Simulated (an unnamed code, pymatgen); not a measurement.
# BeAg: calculated diffraction lines

```
sample
1.0
    2.9488810900     0.0000000000     0.0000000000
    0.0000000000     2.9488810900     0.0000000000
    0.0000000000     0.0000000000     2.9488810900
Ag Be
1 1
Direct
0.00000000 0.00000000 0.00000000
0.50000000 0.50000000 0.50000000
```

A made-up structure: cell and coordinates come from a PBE relaxation of a made-up starting structure.

Q: Which lines appear with X-rays of λ = 0.3542 Å between 2° and 40°, and how strong are they (the 25 strongest lines; isotropic B of 0.94 Å² (Ag) and 2.43 Å² (Be))?

```
2θ (°)   d (Å)      I       hkl
 6.886  2.9489  100.0       100
 9.744  2.0852   92.6       110
11.942  1.7025   26.9       111
13.797  1.4744   14.7       200
15.435  1.3188   32.9       210
16.919  1.2039   27.8       211
19.560  1.0426    7.7       220
20.759  0.9830   12.9  221, 300
21.896  0.9325    9.5       310
22.979  0.8891    6.6       311
24.015  0.8513    2.1       222
25.011  0.8179    4.5       320
25.972  0.7881    8.4       321
28.673  0.7152    4.6  410, 322
29.523  0.6951    3.3  411, 330
30.352  0.6765    1.7       331
31.160  0.6594    1.6       420
31.950  0.6435    2.6       421
32.722  0.6287    1.2       332
34.221  0.6019    1.0       422
34.949  0.5898    1.0  430, 500
35.664  0.5783    2.2  431, 510
36.367  0.5675    0.8  511, 333
37.739  0.5476    1.5  432, 520
38.409  0.5384    0.9       521
```

The strongest lines are 100 at 6.89°, 110 at 9.74° and 210 at 15.44°. Calculated with pymatgen: kinematic powder X-ray diffraction, neutral independent atoms without anomalous dispersion, Lorentz-polarisation factor of an unpolarised beam without monochromator.

Intensity goes as |F|² × multiplicity × Lorentz-polarisation factor, with F = Σ f exp(−B s²) × Σ exp 2πi(hx + ky + lz) over the elements, s = sin θ/λ (f in electrons):

| hkl | s (Å⁻¹) | Ag: f·T × phase sum | Be: f·T × phase sum | abs F | m | LP | I |
| --- | --- | --- | --- | --- | --- | --- | --- |
| 100 | 0.170 | 38.94 × (1.00) | 2.13 × (-1.00) | 36.8 | 6 | 551.5 | 100.0 |
| 331 | 0.739 | 11.25 × (1.00) | 0.25 × (-1.00) | 11.0 | 24 | 26.4 | 1.7 |
| 200 | 0.339 | 27.27 × (1.00) | 1.22 × (1.00) | 28.5 | 6 | 135.7 | 14.7 |

For 100, |F| is 90 % of what all atoms in phase would give; for 331 it is 96 %.

Give the powder pattern for neutrons of λ = 1.594 Å, 2θ from 10° to 120° (lines of intensity 1 or more; isotropic B of 0.93 Å² (Ag) and 2.4 Å² (Be)).

```csv
2θ (°),d (Å),I,hkl
31.361,2.9489,1.4,100
44.943,2.0852,100.0,110
65.441,1.4744,22.5,200
82.910,1.2039,55.5,211
99.715,1.0426,20.0,220
117.448,0.9325,33.0,310
```

The strongest lines are 110 at 44.94°, 211 at 82.91° and 310 at 117.45°. These are simulated lines (pymatgen; kinematic powder neutron diffraction, constant wavelength, bound coherent scattering lengths of natural elements, Lorentz factor 1/(sin² θ cos θ), nuclear scattering alone).

Intensity goes as |F|² × multiplicity × Lorentz factor, with F = Σ b exp(−B s²) × Σ exp 2πi(hx + ky + lz) over the elements, s = sin θ/λ (b in fm):

| hkl | s (Å⁻¹) | Ag: b·T × phase sum | Be: b·T × phase sum | abs F | m | L | I |
| --- | --- | --- | --- | --- | --- | --- | --- |
| 110 | 0.240 | 5.61 × (1.00) | 6.79 × (1.00) | 12.4 | 12 | 7.4 | 100.0 |
| 310 | 0.536 | 4.53 × (1.00) | 3.91 × (1.00) | 8.4 | 24 | 2.6 | 33.0 |
| 220 | 0.480 | 4.78 × (1.00) | 4.49 × (1.00) | 9.3 | 12 | 2.7 | 20.0 |

For 110, |F| is 100 % of what all atoms in phase would give; for 310 it is 100 %.

Scattering powers: Ag Z = 47, b = 5.922 fm and Be Z = 4, b = 7.79 fm.

Measured cost of the runs behind these results (BeAg), all on 4 threads of Arm Neoverse V2, shared host:

| program | run | level | atoms | k-mesh | cutoff | wall time |
| --- | --- | --- | --- | --- | --- | --- |
| pymatgen | X-ray powder pattern | – | – | – | – | 1.2 s |
| pymatgen | neutron powder pattern | – | – | – | – | 1 s |
| unnamed code | cell relaxation | PBE | 2 | 9×9×9 | 420 eV | 1.3 s |

[Logs are printed without paths, hosts, clocks, repeated set-up lines and the standing remarks that a program may print on its own settings, such as how far it seeks lower states.]

[A formula made up here can match a known compound.]
